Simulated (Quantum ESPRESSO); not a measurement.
# NiCl2: the choice of Hubbard U

Two starts of NiCl2 are run at each rung of the Hubbard U.

Calculated with Quantum ESPRESSO 7.5; PBEsol; plane waves with GBRV 1.5 PBEsol potentials, no spin-orbit coupling (settings of the first rung).

The database entry behind the starting cell differs from later determinations by our own check (an axis about 1.8 % long against later determinations), so it need not match the best structure at ambient conditions.

## Step 1: The starting structure

Symmetry: R-3m, No. 166, trigonal system. The conventional cell has a = 3.543 Å, b = 3.543 Å, c = 17.335 Å, α = 90.00°, β = 90.00°, γ = 120.00°. Nearest to Ni lie 6 Cl at 2.50 Å. Cl has 3 Ni at 2.50 Å nearest. Farther neighbours and most contacts between anions are not listed.

The cell comes from the Crystallography Open Database.

## Step 2: Rung 1, start ferro +

Contents of pw.in:

```
&CONTROL
  calculation = 'scf'
  prefix = 'pwscf'
  outdir = './tmp'
  pseudo_dir = './pseudo'
  disk_io = 'nowf'
  tprnfor = .true.
  tstress = .true.
/
&SYSTEM
  ibrav = 0
  celldm(1) = 8
  nat = 3
  ntyp = 2
  ecutwfc = 40
  ecutrho = 280
  nbnd = 25
  occupations = 'smearing'
  smearing = 'fd'
  degauss = 0.00367493
  nspin = 2
  starting_magnetization(1) = 0.1111
  starting_magnetization(2) = 0
/
&ELECTRONS
  conv_thr = 6d-09
  electron_maxstep = 150
  mixing_beta = 0.3
/
ATOMIC_SPECIES
Ni     58.6934 ni_pbesol_v1.4.uspp.F.UPF
Cl     35.4500 cl_pbesol_v1.4.uspp.F.UPF
CELL_PARAMETERS alat
   0.4184562287218    0.2415958163038    1.3649334320916
  -0.4184562287218    0.2415958163038    1.3649334320916
   0.0000000000000   -0.4831916325841    1.3649334320916
ATOMIC_POSITIONS crystal
Ni      0.0000000000    0.0000000000    0.0000000000
Cl      0.2500000000    0.2500000000    0.2500000000
Cl      0.7500000000    0.7500000000    0.7500000000
K_POINTS automatic
8 8 8 0 0 0
```

Command:

```sh
> OMP_NUM_THREADS=1 mpirun -n 4 pw.x -nk 4 -in pw.in > pw.out
```

The program printed:

```text
Program PWSCF v.7.5 starts

     Message from routine setup:
     using ibrav=0 with symmetry is DISCOURAGED, use correct ibrav instead

     K-points division:     npool     =       4
     Subspace diagonalization in iterative solution of the eigenvalue problem:

     bravais-lattice index     =            0
     lattice parameter (alat)  =       8.0000  a.u.
     unit-cell volume          =     423.9085 (a.u.)^3
     number of atoms/cell      =            3
     number of atomic types    =            2
     number of electrons       =        32.00
     number of Kohn-Sham states=           25
     kinetic-energy cutoff     =      40.0000  Ry
     charge density cutoff     =     280.0000  Ry
     scf convergence threshold =      6.0E-09
     mixing beta               =       0.3000
     number of iterations used =            8  plain     mixing
     Exchange-correlation= SLA  PW   PSX  PSC
                           (   1   4  10   8   0   0   0)

     celldm(1)=   8.000000  celldm(2)=   0.000000  celldm(3)=   0.000000
     celldm(4)=   0.000000  celldm(5)=   0.000000  celldm(6)=   0.000000

     crystal axes: (cart. coord. in units of alat)
               a(1) = (   0.418456   0.241596   1.364933 )
               a(2) = (  -0.418456   0.241596   1.364933 )
               a(3) = (   0.000000  -0.483192   1.364933 )

     reciprocal axes: (cart. coord. in units 2 pi/alat)
               b(1) = (  1.194868  0.689857  0.244212 )
               b(2) = ( -1.194868  0.689857  0.244212 )
               b(3) = ( -0.000000 -1.379715  0.244212 )

     PseudoPot. # 1 for Ni read from file:
     ni_pbesol_v1.4.uspp.F.UPF
     Pseudo is Ultrasoft + core correction, Zval = 18.0

     PseudoPot. # 2 for Cl read from file:
     cl_pbesol_v1.4.uspp.F.UPF
     Pseudo is Ultrasoft + core correction, Zval =  7.0

     atomic species   valence    mass     pseudopotential
     Ni               18.00    58.69340     Ni( 1.00)
     Cl                7.00    35.45000     Cl( 1.00)

     Starting magnetic structure
     atomic species   magnetization
     Ni              0.111
     Cl              0.000

     12 Sym. Ops., with inversion, found

   Cartesian axes

     site n.     atom                  positions (alat units)
         1        Ni     tau(   1) = (   0.0000000   0.0000000   0.0000000  )
         2        Cl     tau(   2) = (   0.0000000   0.0000000   1.0237001  )
         3        Cl     tau(   3) = (   0.0000000   0.0000000   3.0711002  )

     number of k points=    65  Fermi-Dirac smearing, width (Ry)=  0.0037
                       cart. coord. in units 2pi/alat
        k(    1) = (   0.0000000   0.0000000   0.0000000), wk =   0.0019531
        k(    2) = (  -0.0000000  -0.1724644   0.0305265), wk =   0.0117188
        k(    3) = (  -0.0000000  -0.3449287   0.0610530), wk =   0.0117188
        k(    4) = (  -0.0000000  -0.5173931   0.0915796), wk =   0.0117188
        k(    5) = (   0.0000000   0.6898574  -0.1221061), wk =   0.0058594
        [... 60 further k-points ...]

     Dense  grid:    33593 G-vectors     FFT dimensions: (  64,  64,  64)

     Smooth grid:    14563 G-vectors     FFT dimensions: (  48,  48,  48)

     Check: negative core charge=   -0.000006
     Generating pointlists ...
     new r_m :   0.2440 (alat units)  1.9521 (a.u.) for type    1
     new r_m :   0.2440 (alat units)  1.9521 (a.u.) for type    2

     Initial potential from superposition of free atoms

     starting charge      30.0000, renormalised to      32.0000

     negative rho (up, down):  1.634E-02 1.634E-02
     Starting wfcs are   21 randomized atomic wfcs +    4 random wfcs

     Self-consistent Calculation

     iteration #  1     ecut=    40.00 Ry     beta= 0.30
     Davidson diagonalization with overlap
     ethr =  1.00E-02,  avg # of iterations =  5.8

     negative rho (up, down):  1.566E-02 1.568E-02

     total energy              =    -395.30890414 Ry
     estimated scf accuracy    <      37.34834320 Ry

     total magnetization       =     0.94 Bohr mag/cell
     absolute magnetization    =     0.96 Bohr mag/cell

     iteration #  2     ecut=    40.00 Ry     beta= 0.30
     Davidson diagonalization with overlap
     ethr =  1.00E-02,  avg # of iterations =  3.0

     negative rho (up, down):  1.490E-02 1.492E-02

     total energy              =    -409.12644955 Ry
     estimated scf accuracy    <      25.58383559 Ry

     total magnetization       =     0.11 Bohr mag/cell
     absolute magnetization    =     0.13 Bohr mag/cell

     [... further iterations left out ...]

     iteration # 15     ecut=    40.00 Ry     beta= 0.30
     Davidson diagonalization with overlap
     ethr =  5.49E-10,  avg # of iterations =  1.0

     negative rho (up, down):  1.504E-02 1.424E-02

     total energy              =    -409.59575692 Ry
     estimated scf accuracy    <       0.00000005 Ry

     total magnetization       =     2.00 Bohr mag/cell
     absolute magnetization    =     2.08 Bohr mag/cell

     iteration # 16     ecut=    40.00 Ry     beta= 0.30
     Davidson diagonalization with overlap
     ethr =  1.51E-10,  avg # of iterations =  1.6

     negative rho (up, down):  1.504E-02 1.425E-02

     Magnetic moment per site  (integrated on atomic sphere of radius R)
     atom   1 (R=0.244)  charge= 16.3537  magn=  1.4889
     atom   2 (R=0.244)  charge=  5.4280  magn=  0.2218
     atom   3 (R=0.244)  charge=  5.4280  magn=  0.2218

     End of self-consistent calculation

     Number of k-points >= 100: set verbosity='high' to print the bands.

     the Fermi energy is     5.0189 ev

!    total energy              =    -409.59575745 Ry
     estimated scf accuracy    <          1.6E-09 Ry
     smearing contrib. (-TS)   =      -0.00000199 Ry
     internal energy E=F+TS    =    -409.59575546 Ry

     The total energy is F=E-TS. E is the sum of the following terms:
     one-electron contribution =    -362.12628830 Ry
     hartree contribution      =     191.19655646 Ry
     xc contribution           =     -53.71318463 Ry
     ewald contribution        =    -184.95283900 Ry

     total magnetization       =     2.00 Bohr mag/cell
     absolute magnetization    =     2.08 Bohr mag/cell

     convergence has been achieved in  16 iterations

     negative rho (up, down):  1.504E-02 1.425E-02

     Forces acting on atoms (cartesian axes, Ry/au):

     atom    1 type  1   force =     0.00000000   -0.00000000    0.00000000
     atom    2 type  2   force =    -0.00000000   -0.00000000    0.05577424
     atom    3 type  2   force =     0.00000000    0.00000000   -0.05577424

     Total force =     0.078877     Total SCF correction =     0.000036

     Computing stress (Cartesian axis) and pressure

     negative rho (up, down):  1.504E-02 1.425E-02
          total   stress  (Ry/bohr**3)                   (kbar)     P=      -95.45
  -0.00062032   0.00000000   0.00000000          -91.25        0.00        0.00
   0.00000000  -0.00062032   0.00000000            0.00      -91.25        0.00
  -0.00000000   0.00000000  -0.00070602           -0.00        0.00     -103.86

=------------------------------------------------------------------------------=
   JOB DONE.
=------------------------------------------------------------------------------=
```

Elapsed: 98 s, on 4 MPI ranks of Intel Xeon Platinum 8259CL at 2.50GHz (Skylake/Cascade Lake), shared host; peak memory 0.66 GiB; 6.5 min of CPU time.

Spin moment in the atom's sphere by atom:

| atom | spin moment in the atom's sphere (μB) |
| --- | --- |
| Ni1 | 1.49 |
| Cl2 | 0.22 |
| Cl3 | 0.22 |

This step gave:

| Property | Result |
| --- | --- |
| magnetization | 2 μB |
| final state | ferromagnetic |

## Step 3: Rung 1, start antiferro q=(0,0,1/2) +-

The wavevector q is in fractions of the reciprocal vectors of the crystal's primitive cell, as the cells of these inputs are built from it; moments change sign between cells as cos(2π q·R).

Contents of pw.in:

```
&CONTROL
  calculation = 'scf'
  prefix = 'pwscf'
  outdir = './tmp'
  pseudo_dir = './pseudo'
  disk_io = 'nowf'
  tprnfor = .true.
  tstress = .true.
/
&SYSTEM
  ibrav = 0
  celldm(1) = 8
  nat = 6
  ntyp = 3
  ecutwfc = 40
  ecutrho = 280
  nbnd = 43
  occupations = 'smearing'
  smearing = 'fd'
  degauss = 0.00367493
  nspin = 2
  starting_magnetization(1) = 0.1111
  starting_magnetization(2) = -0.1111
  starting_magnetization(3) = 0
/
&ELECTRONS
  conv_thr = 1.2d-08
  electron_maxstep = 150
  mixing_beta = 0.3
/
ATOMIC_SPECIES
Ni1    58.6934 ni_pbesol_v1.4.uspp.F.UPF
Ni2    58.6934 ni_pbesol_v1.4.uspp.F.UPF
Cl     35.4500 cl_pbesol_v1.4.uspp.F.UPF
CELL_PARAMETERS alat
   0.4184562287218    0.2415958163038    1.3649334320916
  -0.4184562287218    0.2415958163038    1.3649334320916
   0.0000000000000   -0.9663832651681    2.7298668641832
ATOMIC_POSITIONS crystal
Ni1     0.0000000000    0.0000000000    0.0000000000
Ni2     0.0000000000    0.0000000000    0.5000000000
Cl      0.2500000000    0.2500000000    0.1250000000
Cl      0.2500000000    0.2500000000    0.6250000000
Cl      0.7500000000    0.7500000000    0.3750000000
Cl      0.7500000000    0.7500000000    0.8750000000
K_POINTS automatic
8 8 4 0 0 0
```

The program printed:

```text
     [... lines left out ...]
Program PWSCF v.7.5 starts
     [... lines left out ...]
     number of atoms/cell      =            6
     [... lines left out ...]
     number of electrons       =        64.00
     number of Kohn-Sham states=           43
     kinetic-energy cutoff     =      40.0000  Ry
     charge density cutoff     =     280.0000  Ry
     scf convergence threshold =      1.2E-08
     [... lines left out ...]
      4 Sym. Ops., with inversion, found
     [... lines left out ...]
     number of k points=    78  Fermi-Dirac smearing, width (Ry)=  0.0037
     [... lines left out ...]
     iteration # 16     ecut=    40.00 Ry     beta= 0.30
     [... lines left out ...]
     Magnetic moment per site  (integrated on atomic sphere of radius R)
     atom   1 (R=0.244)  charge= 16.3516  magn=  1.4844
     atom   2 (R=0.244)  charge= 16.3513  magn= -1.4844
     atom   3 (R=0.244)  charge=  5.4279  magn=  0.0729
     atom   4 (R=0.244)  charge=  5.4282  magn= -0.0729
     atom   5 (R=0.244)  charge=  5.4282  magn= -0.0729
     atom   6 (R=0.244)  charge=  5.4279  magn=  0.0729
     [... lines left out ...]
     the Fermi energy is     5.0497 ev
!    total energy              =    -819.18821220 Ry
     estimated scf accuracy    <          9.0E-09 Ry
     smearing contrib. (-TS)   =      -0.00000454 Ry
     [... lines left out ...]
     total magnetization       =    -0.00 Bohr mag/cell
     absolute magnetization    =     3.70 Bohr mag/cell
     convergence has been achieved in  16 iterations
     [... lines left out ...]
     Total force =     0.108073     Total SCF correction =     0.000050
     [... lines left out ...]
          total   stress  (Ry/bohr**3)                   (kbar)     P=      -95.51
     [... lines left out ...]
```

Wall time 7.8 min (4 MPI ranks); peak memory 1.3 GiB.

Spin moment in the atom's sphere by atom:

| atom | spin moment in the atom's sphere (μB) |
| --- | --- |
| Ni1 | 1.48 |
| Ni2 | -1.48 |
| Cl3 | 0.07 |
| Cl4 | -0.07 |
| Cl5 | -0.07 |
| Cl6 | 0.07 |

Read from the output:

```
magnetization : 0 μB
final state   : antiferromagnetic
```

## Step 4: Rung 2, start ferro +

Contents of pw.in:

```
&CONTROL
  calculation = 'scf'
  prefix = 'pwscf'
  outdir = './tmp'
  pseudo_dir = './pseudo'
  disk_io = 'nowf'
  tprnfor = .true.
  tstress = .true.
/
&SYSTEM
  ibrav = 0
  celldm(1) = 8
  nat = 3
  ntyp = 2
  ecutwfc = 40
  ecutrho = 280
  nbnd = 25
  occupations = 'smearing'
  smearing = 'fd'
  degauss = 0.00367493
  nspin = 2
  starting_magnetization(1) = 0.1111
  starting_magnetization(2) = 0
/
&ELECTRONS
  conv_thr = 6d-09
  electron_maxstep = 150
  mixing_beta = 0.3
/
ATOMIC_SPECIES
Ni     58.6934 ni_pbesol_v1.4.uspp.F.UPF
Cl     35.4500 cl_pbesol_v1.4.uspp.F.UPF
CELL_PARAMETERS alat
   0.4184562287218    0.2415958163038    1.3649334320916
  -0.4184562287218    0.2415958163038    1.3649334320916
   0.0000000000000   -0.4831916325841    1.3649334320916
ATOMIC_POSITIONS crystal
Ni      0.0000000000    0.0000000000    0.0000000000
Cl      0.2500000000    0.2500000000    0.2500000000
Cl      0.7500000000    0.7500000000    0.7500000000
K_POINTS automatic
8 8 8 0 0 0
HUBBARD {ortho-atomic}
U Ni-3d 1.5000
```

The program printed:

```text
     [... lines left out ...]
Program PWSCF v.7.5 starts
     [... lines left out ...]
     number of atoms/cell      =            3
     [... lines left out ...]
     number of electrons       =        32.00
     number of Kohn-Sham states=           25
     kinetic-energy cutoff     =      40.0000  Ry
     charge density cutoff     =     280.0000  Ry
     scf convergence threshold =      6.0E-09
     [... lines left out ...]
     12 Sym. Ops., with inversion, found
     [... lines left out ...]
     number of k points=    65  Fermi-Dirac smearing, width (Ry)=  0.0037
     [... lines left out ...]
     iteration # 17     ecut=    40.00 Ry     beta= 0.30
     [... lines left out ...]
     Magnetic moment per site  (integrated on atomic sphere of radius R)
     atom   1 (R=0.244)  charge= 16.3362  magn=  1.5411
     atom   2 (R=0.244)  charge=  5.4366  magn=  0.1976
     atom   3 (R=0.244)  charge=  5.4366  magn=  0.1976
     [... lines left out ...]
     Tr[ns(  1)] (up, down, total) =   4.96954  3.43549  8.40503
     [... lines left out ...]
     the Fermi energy is     4.9323 ev
!    total energy              =    -409.56964723 Ry
     estimated scf accuracy    <          6.3E-10 Ry
     smearing contrib. (-TS)   =      -0.00000001 Ry
     [... lines left out ...]
     total magnetization       =     2.00 Bohr mag/cell
     absolute magnetization    =     2.07 Bohr mag/cell
     convergence has been achieved in  17 iterations
     [... lines left out ...]
     Total force =     0.074940     Total SCF correction =     0.000026
     [... lines left out ...]
          total   stress  (Ry/bohr**3)                   (kbar)     P=      -89.04
     [... lines left out ...]
```

Elapsed: 1.8 min, on 4 MPI ranks; peak memory 0.69 GiB.

This step gave:

| Item | Value |
| --- | --- |
| magnetization | 2 μB |
| final state | ferromagnetic |
| largest moment | 1.541 μB |

## Step 5: Rung 2, start antiferro q=(0,0,1/2) +-

Contents of pw.in:

```
&CONTROL
  calculation = 'scf'
  prefix = 'pwscf'
  outdir = './tmp'
  pseudo_dir = './pseudo'
  disk_io = 'nowf'
  tprnfor = .true.
  tstress = .true.
/
&SYSTEM
  ibrav = 0
  celldm(1) = 8
  nat = 6
  ntyp = 3
  ecutwfc = 40
  ecutrho = 280
  nbnd = 43
  occupations = 'smearing'
  smearing = 'fd'
  degauss = 0.00367493
  nspin = 2
  starting_magnetization(1) = 0.1111
  starting_magnetization(2) = -0.1111
  starting_magnetization(3) = 0
/
&ELECTRONS
  conv_thr = 1.2d-08
  electron_maxstep = 150
  mixing_beta = 0.3
/
ATOMIC_SPECIES
Ni1    58.6934 ni_pbesol_v1.4.uspp.F.UPF
Ni2    58.6934 ni_pbesol_v1.4.uspp.F.UPF
Cl     35.4500 cl_pbesol_v1.4.uspp.F.UPF
CELL_PARAMETERS alat
   0.4184562287218    0.2415958163038    1.3649334320916
  -0.4184562287218    0.2415958163038    1.3649334320916
   0.0000000000000   -0.9663832651681    2.7298668641832
ATOMIC_POSITIONS crystal
Ni1     0.0000000000    0.0000000000    0.0000000000
Ni2     0.0000000000    0.0000000000    0.5000000000
Cl      0.2500000000    0.2500000000    0.1250000000
Cl      0.2500000000    0.2500000000    0.6250000000
Cl      0.7500000000    0.7500000000    0.3750000000
Cl      0.7500000000    0.7500000000    0.8750000000
K_POINTS automatic
8 8 4 0 0 0
HUBBARD {ortho-atomic}
U Ni1-3d 1.5000
U Ni2-3d 1.5000
```

The program printed:

```text
     [... lines left out ...]
Program PWSCF v.7.5 starts
     [... lines left out ...]
     number of atoms/cell      =            6
     [... lines left out ...]
     number of electrons       =        64.00
     number of Kohn-Sham states=           43
     kinetic-energy cutoff     =      40.0000  Ry
     charge density cutoff     =     280.0000  Ry
     scf convergence threshold =      1.2E-08
     [... lines left out ...]
      4 Sym. Ops., with inversion, found
     [... lines left out ...]
     number of k points=    78  Fermi-Dirac smearing, width (Ry)=  0.0037
     [... lines left out ...]
     iteration # 16     ecut=    40.00 Ry     beta= 0.30
     [... lines left out ...]
     Magnetic moment per site  (integrated on atomic sphere of radius R)
     atom   1 (R=0.244)  charge= 16.3338  magn=  1.5445
     atom   2 (R=0.244)  charge= 16.3335  magn= -1.5445
     atom   3 (R=0.244)  charge=  5.4366  magn=  0.0649
     atom   4 (R=0.244)  charge=  5.4369  magn= -0.0649
     atom   5 (R=0.244)  charge=  5.4369  magn= -0.0649
     atom   6 (R=0.244)  charge=  5.4366  magn=  0.0649
     [... lines left out ...]
     Tr[ns(  1)] (up, down, total) =   4.96736  3.43273  8.40009
     [... lines left out ...]
     Tr[ns(  2)] (up, down, total) =   3.43275  4.96736  8.40010
     [... lines left out ...]
     the Fermi energy is     4.9731 ev
!    total energy              =    -819.13710506 Ry
     estimated scf accuracy    <          6.1E-09 Ry
     smearing contrib. (-TS)   =      -0.00000002 Ry
     [... lines left out ...]
     total magnetization       =     0.00 Bohr mag/cell
     absolute magnetization    =     3.75 Bohr mag/cell
     convergence has been achieved in  16 iterations
     [... lines left out ...]
     Total force =     0.103748     Total SCF correction =     0.000116
     [... lines left out ...]
          total   stress  (Ry/bohr**3)                   (kbar)     P=      -89.05
     [... lines left out ...]
```

The job ended after 8.4 min (4 MPI ranks; peak memory 1.4 GiB).

Read from the output:

```
magnetization  : 0 μB
final state    : antiferromagnetic
largest moment : 1.545 μB
```

(Continued in part 2 of 3.)

[Logs and program files are shortened in this print: banners, set-up blocks, solver, clock and traceback lines can be left out without a mark of their own.]

[Logs are printed without paths, hosts, clocks, repeated set-up lines and the standing remarks that a program may print on its own settings, such as how far it seeks lower states.]

[Hosts, paths, dates, database ids (printed as entryN), source tags and the programs' standing remarks are cut or masked in the printed files.]

[Where a cell is said to come from a database of computed structures, the database is the Materials Project.]
